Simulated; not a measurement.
# I(V) of Hf(0001) / 5.0 Å / 2 layers Mg(0001) / 4.5 Å / Hf(0001), part 2 of 2

Wanted: I(V), the biased transmission and the potential profile of Hf(0001) / 5.0 Å / 2 layers Mg(0001) / 4.5 Å / Hf(0001).

unnamed code; plane-wave DFT, PBE, PAW files; density and current solved under bias between two reservoirs (Landauer), atoms on ideal sites; PAW set soft_1.

So far. Step 2 (With a voltage probe of 50 meV): The biased cycles converged, and the potential of a lead differs from one period to the next by at most 84 meV, more than the few hundredths of an eV wanted.

## Step 3: Coherent transport alone

The probe is taken away, which leaves coherent transport: elastic scattering and the film's resonances stay, the loss of phase and energy in the film goes, and states bound in the film are filled by rule, by the side they lie on.

Input file input.yaml:

```yaml
crystal:
  lattice:
    - [3.1967, 0.0, 0.0]
    - [-1.59835, 2.7684234083, 0.0]
    - [0.0, 0.0, 71.6458932369]
  atoms:
    - { symbol: Hf, position: [0.3333333333, 0.6666666667, 0.0977027389] }
    - { symbol: Hf, position: [0.6666666667, 0.3333333333, 0.132999947] }
    - { symbol: Hf, position: [0.3333333333, 0.6666666667, 0.168297155] }
    - { symbol: Hf, position: [0.6666666667, 0.3333333333, 0.2035943631] }
    - { symbol: Hf, position: [0.3333333333, 0.6666666667, 0.2388915711] }
    - { symbol: Hf, position: [0.6666666667, 0.3333333333, 0.2741887792] }
    - { symbol: Hf, position: [0.3333333333, 0.6666666667, 0.3094859872] }
    - { symbol: Hf, position: [0.6666666667, 0.3333333333, 0.3447831953] }
    - { symbol: Hf, position: [0.3333333333, 0.6666666667, 0.3800804034] }
    - { symbol: Hf, position: [0.6666666667, 0.3333333333, 0.4153776114] }
    - { symbol: Mg, position: [0.3333333333, 0.6666666667, 0.485165282] }
    - { symbol: Mg, position: [0.6666666667, 0.3333333333, 0.521813485] }
    - { symbol: Hf, position: [0.6666666667, 0.3333333333, 0.5846223886] }
    - { symbol: Hf, position: [0.3333333333, 0.6666666667, 0.6199195966] }
    - { symbol: Hf, position: [0.6666666667, 0.3333333333, 0.6552168047] }
    - { symbol: Hf, position: [0.3333333333, 0.6666666667, 0.6905140128] }
    - { symbol: Hf, position: [0.6666666667, 0.3333333333, 0.7258112208] }
    - { symbol: Hf, position: [0.3333333333, 0.6666666667, 0.7611084289] }
    - { symbol: Hf, position: [0.6666666667, 0.3333333333, 0.7964056369] }
    - { symbol: Hf, position: [0.3333333333, 0.6666666667, 0.831702845] }
    - { symbol: Hf, position: [0.6666666667, 0.3333333333, 0.867000053] }
    - { symbol: Hf, position: [0.3333333333, 0.6666666667, 0.9022972611] }
kpoints:
  mp_grid: { grid: [7, 7, 1] }
hamiltonian:
  xc: pbe
  pseudopotentials: { kind: paw, paw: { folder: soft_1 } }
scf:
  occupations: { method: fermi_dirac, width: 0.1 }
  max_iter: 80
output:
  current_voltage:
    leads: [[4, 6], [16, 18]]
    bias: [0.5]
    kmesh: [14, 14]
    de: 0.036
    electrode_ends: [9, 12]
  write_potential: true
  write_density: true
  volumetric_format: npy
```

Started as:

```
> dft run input.yaml --threads 4 --pin off --max-ram 15360MiB --backend cpu --events-out ev --progress --plain --runs-dir out
```

Numbers of over 12 decimals in the logs are rounded to 6 here.

Output:

```text
[...]
Crystal: 22 atoms, lattice volume = 634.053 Å³
Basis set: ecut = 420 eV, 12587 PW (Γ)
Bands: 324, of which v1, the nominal top of the filled ones, is band 270 counted from 1 (269 counted from 0)
Symmetry: 6 space group operations
[...]
k-points: 8 of 49 (time reversal used)
[...]
SCF iter   1: F=—  HF=-318296.510202 eV  |F-HF|=—  |Δ(HF+E_count)|=         —  Δρ=3.80e-2  dr2=6.78e2  ethr=3.10e-3  ⟨swp⟩=6.6  Hψ=10113  notcnv=0  defer=47
[...]
SCF iter  13: F=-318287.823944 eV  HF=-318287.823944 eV  |F-HF|=1.21e-8  |Δ(HF+E_count)|=   2.32e-8  Δρ=1.30e-6  dr2=2.18e-8  ethr=1.85e-11  ⟨swp⟩=4.9  Hψ=8185  notcnv=0
SCF 1 converged in 13 iterations: F = -318287.823944 eV  dr2 = 2.18e-8
[...]
bias +0 V, iteration  1: dr2 1.80e-1 eV, mean Fermi level 12.3361 eV
bias +0 V, iteration  2: dr2 6.15e-3 eV, mean Fermi level 12.3371 eV
bias +0 V, iteration  3: dr2 7.65e-4 eV, mean Fermi level 12.3370 eV
bias +0 V, iteration  4: dr2 4.36e-5 eV, mean Fermi level 12.3374 eV
bias +0 V, iteration  5: dr2 9.64e-6 eV, mean Fermi level 12.3374 eV
bias +0 V, iteration  6: dr2 1.38e-6 eV, mean Fermi level 12.3375 eV
bias +0 V, iteration  7: dr2 2.84e-7 eV, mean Fermi level 12.3376 eV
bias +0 V, iteration  8: dr2 2.15e-8 eV, mean Fermi level 12.3376 eV
bias +0.5 V, iteration  1: dr2 4.84e2 eV, mean Fermi level 12.3171 eV
bias +0.5 V, iteration  2: dr2 4.75e1 eV, mean Fermi level 12.3457 eV
bias +0.5 V, iteration  3: dr2 7.74e0 eV, mean Fermi level 12.3438 eV
bias +0.5 V, iteration  4: dr2 4.84e-2 eV, mean Fermi level 12.3460 eV
bias +0.5 V, iteration  5: dr2 6.00e-3 eV, mean Fermi level 12.3457 eV
bias +0.5 V, iteration  6: dr2 9.95e-4 eV, mean Fermi level 12.3458 eV
bias +0.5 V, iteration  7: dr2 9.38e-5 eV, mean Fermi level 12.3459 eV
bias +0.5 V, iteration  8: dr2 2.21e-5 eV, mean Fermi level 12.3459 eV
bias +0.5 V, iteration  9: dr2 3.36e-6 eV, mean Fermi level 12.3459 eV
bias +0.5 V, iteration 10: dr2 6.46e-7 eV, mean Fermi level 12.3459 eV
bias +0.5 V, iteration 11: dr2 5.26e-8 eV, mean Fermi level 12.3459 eV
transmission: 112 of 1080 steps passed
transmission: 218 of 1080 steps passed
[...]
transmission: 1080 of 1080 steps passed
[...]
SCF converged after 13 iterations
Free energy (F): -318287.823944 eV
[...]
Internal energy: -318287.088243 eV  (E = F + TS)
E sigma→0 (E₀):  -318287.456094 eV
Entropy (-TS):   -0.735701 eV (-33.441 meV/atom)
Fermi energy:    12.342723 eV
[...]
--- Band table (eV; the first three rows and the last of 8) ---
  k-point 0: bands = [... 266 lower, 13.2816, 13.2890, 13.3203, 13.3203, 13.3205, 13.3205, 13.3291, 13.3291, ... 50 higher]
  k-point 1: bands = [... 266 lower, 12.6024, 12.6039, 12.6953, 12.7582, 12.7802, 12.8018, 12.9105, 12.9269, ... 50 higher]
  k-point 2: bands = [... 266 lower, 11.8290, 11.8313, 12.1417, 12.2409, 12.2453, 12.2596, 12.7051, 12.7211, ... 50 higher]
  k-point 7: bands = [... 266 lower, 11.5262, 12.0017, 12.0030, 12.0657, 12.0693, 12.1894, 12.1932, 12.2788, ... 50 higher]
--- Current–voltage curve ---
[...]
electrodes : end at 29.76 and 41.89 Å
  density    : 387 bands, filled at a thermal energy of 1.000e-1 eV; current at 300 K
[...]
At 0 V the conductance is 6.5605e-6 S, 7.4132e13 S/m².
```

The job ended after 14 min (4 threads of Arm Neoverse V1, shared host; peak memory 5.2 GiB).

This step gave:

```yaml
conductance_at_0_v: 7.41e13 S/m²
conductance_at_0_v_per_cell: 0.08467 G₀
current_at_0p5_v: 1.35e-6 A
voltage_drop_at_0p5_v: 0.4469 V
i_v_at_the_lowest_positive_bias_per_cell: 0.03476 G₀
```

Cell area 8.850 Å². Current through one cell, I against bias:

| bias (V) | current through one cell, I (μA) |
| --- | --- |
| 0.000 | 0 |
| 0.500 | 1.35 |

Curves for up to five of the biases; the window between the two Fermi levels is ±V/2. Table of transmission per spin, zone mean by energy, zero at the mean Fermi level; read off at these points:

| energy (eV) | 0 V | 0.5 V |
| --- | --- | --- |
| -0.540 | - | 0.0141 |
| -0.504 | - | 0.0144 |
| -0.468 | - | 0.0138 |
| -0.432 | - | 0.0202 |
| -0.396 | - | 0.0318 |
| -0.360 | - | 0.0426 |
| -0.324 | - | 0.0278 |
| -0.288 | 0.0960 | 0.0207 |
| -0.252 | 0.0968 | 0.0291 |
| -0.216 | 0.0813 | 0.0551 |
| -0.180 | 0.0967 | 0.0224 |
| -0.144 | 0.0939 | 0.0234 |
| -0.108 | 0.0799 | 0.0166 |
| -0.072 | 0.0709 | 0.0286 |
| -0.036 | 0.0796 | 0.0326 |
| 0.000 | 0.0802 | 0.0356 |
| 0.036 | 0.0914 | 0.0710 |
| 0.072 | 0.0885 | 0.0726 |
| 0.108 | 0.0737 | 0.0562 |
| 0.144 | 0.0770 | 0.0398 |
| 0.180 | 0.0526 | 0.0295 |
| 0.216 | 0.0450 | 0.0220 |
| 0.252 | 0.0578 | 0.00555 |
| 0.288 | 0.0433 | 0.00318 |
| 0.324 | - | 0.00360 |
| 0.360 | - | 0.00545 |
| 0.396 | - | 0.0132 |
| 0.432 | - | 0.0194 |
| 0.468 | - | 0.0179 |
| 0.504 | - | 0.0211 |
| 0.540 | - | 0.0483 |

The open channels of the leads at 0 V, zone mean by energy, zero at the Fermi level:

| energy (eV) | channels left | channels right |
| --- | --- | --- |
| -0.288 | 0.429 | 0.429 |
| -0.252 | 0.429 | 0.429 |
| -0.216 | 0.429 | 0.429 |
| -0.180 | 0.735 | 0.735 |
| -0.144 | 0.704 | 0.704 |
| -0.108 | 0.673 | 0.673 |
| -0.072 | 0.673 | 0.673 |
| -0.036 | 0.643 | 0.643 |
| 0.000 | 0.653 | 0.653 |
| 0.036 | 0.592 | 0.592 |
| 0.072 | 0.653 | 0.653 |
| 0.108 | 0.622 | 0.622 |
| 0.144 | 0.745 | 0.745 |
| 0.180 | 0.740 | 0.740 |
| 0.216 | 1.02 | 1.02 |
| 0.252 | 1.02 | 1.02 |
| 0.288 | 0.990 | 0.990 |

Hartree potential energy less that at 0 V, planar mean, 0.5 V against z:

z (Å), Hartree potential energy less that at 0 V, planar mean, 0.5 V (eV) and a bar from the least value:
```
      0.0      0.004 ###############
      2.5      0.141 #######################
      5.0      0.258 ##############################
      7.5      0.259 ##############################
     10.0      0.258 ##############################
     12.5      0.258 ##############################
     15.0      0.255 ##############################
     17.5      0.251 ##############################
     20.0      0.243 #############################
     22.5      0.236 #############################
     25.0      0.234 #############################
     27.5      0.213 ###########################
     30.0      0.243 #############################
     32.5      0.050 ##################
     35.0     -0.071 ##########
     37.5     -0.072 ##########
     40.0     -0.182 ####
     42.5     -0.195 ###
     45.0     -0.202 ##
     47.5     -0.211 ##
     50.0     -0.216 ##
     52.5     -0.221 #
     55.0     -0.235 
     57.5     -0.238 
     60.0     -0.241 
     62.5     -0.243 
     65.0     -0.241 
     67.5     -0.216 ##
     70.0     -0.086 #########
```

The conductance at 0 V is 7.4e13 S/m², 0.76 % over the 7.4e13 S/m² of the last finished run.

## Step 4: Summary of results

```json
{
 "conductance at 0 V, with the probe": "7.4e13 S/m²",
 "current density at 0.5 V, with the probe": "1.91e13 A/m²",
 "voltage drop at 0.5 V, with the probe": "0.444 V"
}
```

In words: With the voltage probe the junction passes 1.9e13 A/m² at 0.5 V and has a conductance of 7.4e13 S/m² at 0 V. With 0.084 G0 per surface cell the junction lies between tunnelling and contact. 88.8 % of the bias falls between the cuts in the two leads at 0.5 V, the rest at the reservoirs. The conductance at 0 V is 1.9 times I/V at 0.5 V: with the probe the transmission lists the coherent part alone, so this isn't traced here. The leads' potential fails to repeat by up to 84 meV, more than the few hundredths of an eV wanted. On every other k-point the current with the probe differs by up to 12 % (at 0.5 V), so the mesh isn't converged. On every other k-point the current without the probe differs by up to 31 % (at 0.5 V), so the mesh isn't converged. With the voltage probe the current at 0.5 V is 1.26 times that of coherent transport alone, a difference no larger than the currents' own change on the half mesh. Spin-orbit coupling is left out, which matters for Hf. Mg(0001) is compressed by 0.39 % in plane to fit Hf(0001), at its own atomic volume.

[Logs are printed without paths, hosts, clocks, repeated set-up lines and the standing remarks that a program may print on its own settings, such as how far it seeks lower states.]

[Hosts, paths, dates, database ids (printed as entryN), source tags and the programs' standing remarks are cut or masked in the printed files.]
